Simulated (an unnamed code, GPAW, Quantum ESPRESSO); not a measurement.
# PbO2: valence-band photoemission, part 2 of 7

Aim: the valence spectrum of PbO2 from He I to hard X-rays, and which orbitals make each feature.

unnamed code, Quantum ESPRESSO 7.5 and GPAW 26.7.0; DFT, PBE, plane-wave PAW, default files, scalar-relativistic (the session's first sound run).

So far. Step 2 (The base run): At this lattice the functional leaves a pressure of 8.9 GPa, which widens the bands against the functional's own equilibrium.

### 3. With spin–orbit coupling

This step: DFT, PBE, plane-wave PAW, default files, with spin-orbit coupling (unnamed code).

Spin–orbit coupling splits and shifts levels of heavy atoms, so the bands are solved again with spinors.

input.yaml

```yaml
crystal:
  lattice:
    - [4.9577, 0.0, 0.0]
    - [0.0, 4.9577, 0.0]
    - [0.0, 0.0, 3.3879]
  atoms:
    - { symbol: Pb, position: [0.5, 0.5, 0.5] }
    - { symbol: Pb, position: [0.0, 0.0, 0.0] }
    - { symbol: O, position: [0.8072, 0.1928, 0.5] }
    - { symbol: O, position: [0.6928, 0.6928, 0.0] }
    - { symbol: O, position: [0.1928, 0.8072, 0.5] }
    - { symbol: O, position: [0.3072, 0.3072, 0.0] }
kpoints:
  mp_grid: { grid: [6, 6, 8] }
  band_path:
    path:
      - [[0.0, 0.0, 0.0], [0.0, 0.5, 0.0], [0.5, 0.5, 0.0], [0.0, 0.0, 0.0], [0.0, 0.0, 0.5], [0.0, 0.5, 0.5], [0.5, 0.5, 0.5], [0.0, 0.0, 0.5]]
      - [[0.0, 0.5, 0.0], [0.0, 0.5, 0.5]]
      - [[0.5, 0.5, 0.0], [0.5, 0.5, 0.5]]
    npoints: 10
scf:
  occupations: { method: fermi_dirac, width: 0.02 }
  n_extra_bands: 32
hamiltonian:
  xc: pbe
  pseudopotentials: { kind: paw_fr }
output:
  forces: true
  stress: true
  dos:
    projected: true
    de: 0.05
    e_range: [-30, 12]
    nscf_kmesh: { grid: [10, 10, 12] }
    method: { smearing: { sigma: 0.08, scheme: gaussian } }
  fatbands: true
magnetization:
  noncollinear: true
  spin_orbit: true
```

Started as:

```
dft run input.yaml --threads 4 --pin off --max-ram 12288MiB --backend cpu --events-out ev --progress --plain --runs-dir out
```

Numbers of over 12 decimals in the logs are rounded to 6 here.

What it wrote:

```text
[...]
non-collinear run that drives no moment, with spin-orbit: no starting moment large enough to seed its density (crystal.atoms[].spin), no starting occupations that ask for one, no magnetisation constraint and no magnetic field, so the semilocal B_xc is pinned to zero
Crystal: 6 atoms, lattice volume = 83.270 Å³
Basis set: ecut = 420 eV, 1623 PW (Γ), exchange–correlation on 72×72×48 points (8 copies of the dense FFT grid, shifted against one another)
Bands: 84, of which v1, the nominal top of the filled ones, is band 52 counted from 1 (51 counted from 0)
Symmetry: 16 space group operations + 16 with time reversal
[...]
k-points: 50 of 288
Projection manifold: j_resolved (fully-relativistic pseudo-atomic orbitals)
[...]
SCF iter   1: F=—  HF=-26155.444706 eV  |F-HF|=—  |Δ(HF+E_count)|=         —  Δρ=8.49e-2  dr2=4.90e0  dr2_m=0.00e0 (ungated)  ethr=3.10e-3  |M|=0.00e0 ∫|m|=0.00e0 μB  |m|>n=0.0e0 m-floor=0.0e0 τ_xc=0.0e0  β_m=0.30  ⟨swp⟩=7.1  Hψ=12000  notcnv=0  defer=640
[...]
spin=Noncollinear: Resta preconditioning applied to the charge; magnetization (m_x, m_y, m_z) channels mix plain (no charge-response kernel on spin).
SCF iter   2: F=—  HF=-26154.497584 eV  |F-HF|=—  |Δ(HF+E_count)|=   9.47e-1  Δρ=4.93e-2  dr2=1.31e0  dr2_m=0.00e0 (ungated)  ethr=3.10e-3  |M|=0.00e0 ∫|m|=0.00e0 μB  |m|>n=0.0e0 m-floor=0.0e0 τ_xc=0.0e0  β_m=0.45  ⟨swp⟩=2.5  Hψ=3105  notcnv=0  defer=1372
[...]
SCF iter   8: F=-26154.236034 eV  HF=-26154.236034 eV  |F-HF|=4.51e-9  |Δ(HF+E_count)|=   3.21e-7  Δρ=5.88e-6  dr2=1.96e-8  dr2_m=0.00e0 (ungated)  ethr=1.92e-10  |M|=0.00e0 ∫|m|=0.00e0 μB  |m|>n=0.0e0 m-floor=0.0e0 τ_xc=0.0e0  ⟨swp⟩=15.2  Hψ=15123  notcnv=0
SCF 1 converged in 8 iterations: F = -26154.236034 eV  dr2 = 1.96e-8
[...]
NSCF: frozen V_eff on 93 k-points
[...]
SCF converged after 8 iterations
Magnetization: |M| = 0.0000 μB,  M = (+0.0000, +0.0000, +0.0000) μB
Absolute magnetization: 0.0000 μB (∫|m|)
  site 0: m = (+0.0000, +0.0000, +0.0000) μB, |m| = 0.0000 μB  (R = 0.89 Å)
  site 1: m = (+0.0000, +0.0000, +0.0000) μB, |m| = 0.0000 μB  (R = 0.89 Å)
  site 2: m = (+0.0000, +0.0000, +0.0000) μB, |m| = 0.0000 μB  (R = 0.89 Å)
  site 3: m = (+0.0000, +0.0000, +0.0000) μB, |m| = 0.0000 μB  (R = 0.89 Å)
  site 4: m = (+0.0000, +0.0000, +0.0000) μB, |m| = 0.0000 μB  (R = 0.89 Å)
  site 5: m = (+0.0000, +0.0000, +0.0000) μB, |m| = 0.0000 μB  (R = 0.89 Å)
Free energy (F): -26154.236034 eV
[...]
Internal energy: -26154.235868 eV  (E = F + TS)
E sigma→0 (E₀):  -26154.235951 eV
Entropy (-TS):   -0.000166 eV (-0.028 meV/atom)
Fermi energy:    8.208112 eV
[...]
--- Forces (eV/Å), atoms counted from 1 ---
  atom   1  Pb     0.00000000     0.00000000     0.00000000
  atom   2  Pb     0.00000000    -0.00000000     0.00000000
  atom   3  O     -0.03131811     0.03131811     0.00000000
  atom   4  O      0.03131811     0.03131811     0.00000000
  atom   5  O      0.03131811    -0.03131811     0.00000000
  atom   6  O     -0.03131811    -0.03131811     0.00000000
  max |Σ_I F_I| component: 2.08e-17 eV/Å
--- Stress (GPa, compression-positive) ---
        7.942945       0.000000       0.000000
        0.000000       7.942945       0.000000
        0.000000       0.000000       9.666980
  P = ⅓ Tr σ = 8.5176 GPa (85.176 kbar)
--- Band table (eV; the first three rows and the last of 50) ---
  k-point 0: bands = [... 48 lower, 7.6490, 7.6490, 7.7082, 7.7082, 8.2444, 8.2444, 12.6655, 12.6655, ... 28 higher]
  k-point 1: bands = [... 48 lower, 7.6610, 7.6610, 8.1413, 8.1413, 8.5853, 8.5853, 12.7793, 12.7793, ... 28 higher]
  k-point 2: bands = [... 48 lower, 7.6164, 7.6164, 7.8582, 7.8582, 10.0628, 10.0628, 12.8937, 12.8937, ... 28 higher]
  k-point 49: bands = [... 48 lower, 7.6330, 7.6330, 7.6330, 7.6330, 11.1716, 11.1716, 11.1716, 11.1716, ... 28 higher]
```

The job ended after 85 s (4 threads of Intel Xeon Platinum 8488C (Sapphire Rapids), shared host; peak memory 1.4 GiB; 5.6 min of CPU time).

This step gave:

- free energy: -26154.2360 eV
- energy at zero smearing: -26154.2360 eV
- Fermi energy: 8.208 eV
- pressure: 8.518 GPa
- valence top on path: 0.0367 eV

The electronic bands at the labelled points (eV, zero at the top of the filled bands on the mesh; # counts the bands kept):

```tsv
point	#19	#20	#21	#22	#23	#24	#25	#26
Γ	-0.57	-0.57	-0.49	-0.49	-0.43	-0.43	0.10	0.10
halfway	-0.53	-0.53	-0.51	-0.51	-0.12	-0.12	0.77	0.77
X	-0.57	-0.57	-0.35	-0.35	-0.35	-0.35	2.63	2.63
halfway	-0.58	-0.58	-0.43	-0.43	-0.43	-0.43	2.87	2.87
M	-0.58	-0.58	-0.45	-0.45	-0.45	-0.45	3.09	3.09
halfway	-0.55	-0.55	-0.53	-0.53	-0.24	-0.24	1.59	1.59
Γ	-0.57	-0.57	-0.49	-0.49	-0.43	-0.43	0.10	0.10
halfway	-0.55	-0.55	-0.53	-0.53	-0.28	-0.28	1.92	1.92
Z	-1.11	-1.11	-0.76	-0.76	-0.76	-0.76	3.99	3.99
halfway	-0.93	-0.93	-0.65	-0.65	-0.65	-0.65	4.12	4.12
R	-0.77	-0.77	-0.12	-0.12	-0.11	-0.11	4.31	4.31
halfway	-0.64	-0.64	-0.56	-0.56	-0.49	-0.49	3.53	3.53
A	-0.65	-0.65	-0.51	-0.51	-0.51	-0.51	3.03	3.03
halfway	-0.81	-0.81	-0.64	-0.64	-0.29	-0.29	3.68	3.68
Z	-1.11	-1.11	-0.76	-0.76	-0.76	-0.76	3.99	3.99
jump to X	-0.57	-0.57	-0.35	-0.35	-0.35	-0.35	2.63	2.63
halfway	-0.60	-0.60	-0.53	-0.53	-0.53	-0.53	3.53	3.53
R	-0.77	-0.77	-0.12	-0.12	-0.11	-0.11	4.31	4.31
jump to M	-0.58	-0.58	-0.45	-0.45	-0.45	-0.45	3.09	3.09
halfway	-0.49	-0.49	-0.47	-0.47	-0.47	-0.47	3.18	3.18
A	-0.65	-0.65	-0.51	-0.51	-0.51	-0.51	3.03	3.03
```

Of the projections kept (Pb s, Pb p, O s, O p, not projected), the largest for each band there; the rest of the weight can lie on other orbitals:

```tsv
point	#19	#20	#21	#22	#23	#24	#25	#26
Γ	O p 0.98	O p 0.98	O p 0.95	O p 0.95	O p 0.81	O p 0.81	O p 1.00	O p 1.00
X	O p 0.95	O p 0.95	O p 0.97	O p 0.97	O p 0.97	O p 0.97	O p 0.47	O p 0.47
M	O p 0.95	O p 0.95	O p 0.98	O p 0.98	O p 0.98	O p 0.98	O p 0.50	O p 0.50
Γ	O p 0.98	O p 0.98	O p 0.95	O p 0.95	O p 0.81	O p 0.81	O p 1.00	O p 1.00
Z	O p 0.98	O p 0.98	O p 0.97	O p 0.97	O p 0.97	O p 0.97	O p 0.53	O p 0.53
R	O p 0.99	O p 0.99	O p 0.95	O p 0.95	O p 0.95	O p 0.95	O p 0.54	O p 0.54
```

### 4. Another volume

This step: DFT, PBE, plane-wave PAW, default files, scalar-relativistic (unnamed code).

A changed volume shows how band widths and levels follow the bond length.

The cell differs from the one that the last finished run ended in (a 4.958 → 4.822 Å, b 4.958 → 4.822 Å, c 3.388 → 3.295 Å).

Changes to input.yaml since step 3:

```diff
@@ -2,5 +2,5 @@
   lattice:
-    - [4.9577, 0.0, 0.0]
-    - [0.0, 4.9577, 0.0]
-    - [0.0, 0.0, 3.3879]
+    - [4.8218036237, 0.0, 0.0]
+    - [0.0, 4.8218036237, 0.0]
+    - [0.0, 0.0, 3.2950336843]
   atoms:
@@ -22,6 +22,6 @@
   occupations: { method: fermi_dirac, width: 0.02 }
-  n_extra_bands: 32
+  n_extra_bands: 16
 hamiltonian:
   xc: pbe
-  pseudopotentials: { kind: paw_fr }
+  pseudopotentials: { kind: paw }
 output:
@@ -33,7 +33,3 @@
     e_range: [-30, 12]
-    nscf_kmesh: { grid: [10, 10, 12] }
-    method: { smearing: { sigma: 0.08, scheme: gaussian } }
+    nscf_kmesh: { grid: [10, 10, 14] }
   fatbands: true
-magnetization:
-  noncollinear: true
-  spin_orbit: true
```

What it wrote:

```text
[...]
Crystal: 6 atoms, lattice volume = 76.609 Å³
Basis set: ecut = 420 eV, 1495 PW (Γ), exchange–correlation on 72×72×48 points (8 copies of the dense FFT grid, shifted against one another)
Bands: 42, of which v1, the nominal top of the filled ones, is band 26 counted from 1 (25 counted from 0)
Symmetry: 16 space group operations
[...]
k-points: 50 of 288
[...]
SCF iter   1: F=—  HF=-26076.615576 eV  |F-HF|=—  |Δ(HF+E_count)|=         —  Δρ=2.53e-3  dr2=2.92e-3  ethr=1.77e-3  ⟨swp⟩=7.8  Hψ=11461  notcnv=0  defer=206
[...]
SCF iter   6: F=-26076.615147 eV  HF=-26076.615147 eV  |F-HF|=1.09e-9  |Δ(HF+E_count)|=   2.12e-7  Δρ=3.63e-6  dr2=7.04e-9  ethr=1.92e-10  ⟨swp⟩=14.0  Hψ=13555  notcnv=0
SCF 1 converged in 6 iterations: F = -26076.615147 eV  dr2 = 7.04e-9
[...]
SCF converged after 6 iterations
Free energy (F): -26076.615147 eV
[...]
Internal energy: -26076.614824 eV  (E = F + TS)
E sigma→0 (E₀):  -26076.614986 eV
Entropy (-TS):   -0.000322 eV (-0.054 meV/atom)
Fermi energy:    9.509137 eV
[...]
--- Forces (eV/Å), atoms counted from 1 ---
  atom   1  Pb     0.00000000     0.00000000     0.00000000
  atom   2  Pb     0.00000000    -0.00000000     0.00000000
  atom   3  O     -0.20925115     0.20925115     0.00000000
  atom   4  O      0.20925115     0.20925115     0.00000000
  atom   5  O      0.20925115    -0.20925115     0.00000000
  atom   6  O     -0.20925115    -0.20925115     0.00000000
  max |Σ_I F_I| component: 8.33e-17 eV/Å
--- Stress (GPa, compression-positive) ---
       23.671965       0.000000       0.000000
        0.000000      23.671965       0.000000
        0.000000       0.000000      30.902535
  P = ⅓ Tr σ = 26.0822 GPa (260.822 kbar)
--- Band table (eV; the first three rows and the last of 50) ---
  k-point 0: bands = [... 22 lower, 8.7501, 9.0241, 9.0241, 9.3268, 9.5095, 14.7109, 15.8218, 15.8218, ... 12 higher]
  k-point 1: bands = [... 22 lower, 8.3742, 8.9241, 8.9241, 9.3880, 10.4089, 14.8461, 16.4364, 16.4364, ... 12 higher]
  k-point 2: bands = [... 22 lower, 7.8547, 8.8419, 8.8419, 9.0566, 12.0052, 14.9921, 17.7776, 17.7776, ... 12 higher]
  k-point 49: bands = [... 22 lower, 8.6818, 8.6818, 8.8169, 8.8169, 13.1500, 13.1500, 18.2710, 18.2710, ... 12 higher]
```

Elapsed: 7.3 s, on 4 threads; peak memory 0.64 GiB; 28 s of CPU time.

This step gave:

```
free energy                                    : -26076.6151 eV
energy at zero smearing                        : -26076.6150 eV
Fermi energy                                   : 9.509 eV
pressure                                       : 26.08 GPa
zero of energy                                 : Fermi level
share of occupied states in no projected shell : 0.0055 of the occupied states in the window
DOS at the Fermi level                         : 0.0313 states/eV/cell
```

Electronic bands along the path, in eV, zero at the Fermi level; # counts the bands kept:

```tsv
point	#9	#10	#11	#12	#13	#14
Γ	-0.78	-0.50	-0.50	-0.20	-0.02	5.18
halfway	-0.68	-0.56	-0.53	-0.25	1.24	4.68
X	-0.58	-0.58	-0.48	-0.48	3.27	3.27
halfway	-0.60	-0.60	-0.57	-0.57	3.51	3.51
M	-0.62	-0.62	-0.57	-0.57	3.73	3.73
halfway	-0.72	-0.59	-0.54	-0.40	2.13	4.39
Γ	-0.78	-0.50	-0.50	-0.20	-0.02	5.18
halfway	-1.67	-0.69	-0.69	-0.47	2.48	5.46
Z	-1.41	-1.41	-0.97	-0.97	4.67	4.67
halfway	-1.16	-1.16	-0.73	-0.73	4.83	4.83
R	-1.03	-1.03	-0.06	-0.06	5.04	5.04
halfway	-0.86	-0.86	-0.52	-0.52	4.23	4.23
A	-0.84	-0.84	-0.71	-0.71	3.62	3.62
halfway	-1.06	-1.06	-0.83	-0.24	4.35	4.81
Z	-1.41	-1.41	-0.97	-0.97	4.67	4.67
jump to X	-0.58	-0.58	-0.48	-0.48	3.27	3.27
halfway	-0.74	-0.74	-0.57	-0.57	4.24	4.24
R	-1.03	-1.03	-0.06	-0.06	5.04	5.04
jump to M	-0.62	-0.62	-0.57	-0.57	3.73	3.73
halfway	-0.67	-0.67	-0.58	-0.58	3.82	3.82
A	-0.84	-0.84	-0.71	-0.71	3.62	3.62
```

Of the projections kept (Pb s, Pb p, O s, O p, not projected), the largest for each band there; the rest of the weight can lie on other orbitals:

```tsv
point	#9	#10	#11	#12	#13	#14
Γ	O p 0.98	O p 0.94	O p 0.94	O p 0.48	O p 1.00	Pb s 0.45
X	O p 0.94	O p 0.94	O p 0.97	O p 0.97	O p 0.43	O p 0.43
M	O p 0.98	O p 0.98	O p 0.94	O p 0.94	O p 0.46	O p 0.46
Γ	O p 0.98	O p 0.94	O p 0.94	O p 0.48	O p 1.00	Pb s 0.45
Z	O p 0.98	O p 0.98	O p 0.97	O p 0.97	O p 0.49	O p 0.49
R	O p 0.98	O p 0.98	O p 0.94	O p 0.94	O p 0.51	O p 0.51
```

Simulated valence spectra by photon energy, shown to 13 eV, since a deeper line would dwarf them at some energies; the 100 % can be that line's tail at the edge; this run's widths, added to any smearing of the DOS itself: Gaussian 0.6 eV, Lorentzian 0.2 eV plus 0.05 an eV of depth. Table of intensity by binding energy, zero at the Fermi level; values in % of the maximum within 13 eV:

```tsv
binding energy (eV)	21.2 eV	150 eV	1486.7 eV	2150 eV	5950 eV
-1.0	2.29	2.45	1.26	1.19	1.17
-0.5	5.32	5.49	1.97	1.79	1.70
0.0	27.5	27.7	6.88	5.98	5.32
0.5	88.4	88.5	18.8	15.9	13.6
1.0	89.0	89.1	17.5	14.5	12.4
1.5	54.9	55.5	13.0	11.1	10.3
2.0	38.0	38.8	10.8	9.48	9.43
2.5	35.9	36.5	11.0	9.77	10.2
3.0	35.9	36.0	11.2	10.1	11.0
3.5	37.8	37.2	11.2	10.1	11.7
4.0	30.6	29.9	9.70	8.93	10.6
4.5	20.2	20.1	7.65	7.15	8.60
5.0	11.5	12.1	6.11	5.81	7.10
5.5	7.23	8.56	6.26	6.05	7.56
6.0	6.98	8.76	7.35	7.17	9.22
6.5	7.89	9.92	8.71	8.55	11.4
7.0	9.42	11.7	10.5	10.4	14.3
7.5	10.3	12.5	11.7	11.7	16.3
8.0	8.76	10.5	10.8	10.8	15.0
8.5	4.61	5.96	8.12	8.18	10.4
9.0	1.83	3.06	6.82	6.86	7.67
9.5	0.934	2.29	7.27	7.31	7.70
10.0	0.613	2.23	8.60	8.65	8.90
10.5	0.452	2.49	10.7	10.8	11.0
11.0	0.355	3.09	14.2	14.3	14.4
11.5	-	4.31	20.3	20.4	20.5
12.0	-	7.27	33.5	33.6	33.8
12.5	-	14.6	64.7	64.6	64.7
```

Spectra as before, but with a recipe of its own (widths, and in some runs the light), which changes peak heights and what is resolved: Gaussian 0.6 eV, Lorentzian 0.2 eV plus 0.05 times the binding energy, unpolarised light, analyser at 54.7°, Fermi edge at 300 K; some photon energies differ too.

(Part 2 of 7 ends here.)

[Logs are printed without paths, hosts, clocks, repeated set-up lines and the standing remarks that a program may print on its own settings, such as how far it seeks lower states.]

[Hosts, paths, dates, database ids (printed as entryN), source tags and the programs' standing remarks are cut or masked in the printed files.]

[Maps of the electrostatic potential energy from the unnamed code leave out the sawtooth potential of an applied field or a dipole correction, so their vacuum need not be flat; work functions include it.]

[Peak lists hold at most the 14 tallest peaks of each spectrum; further lines can be left out.]
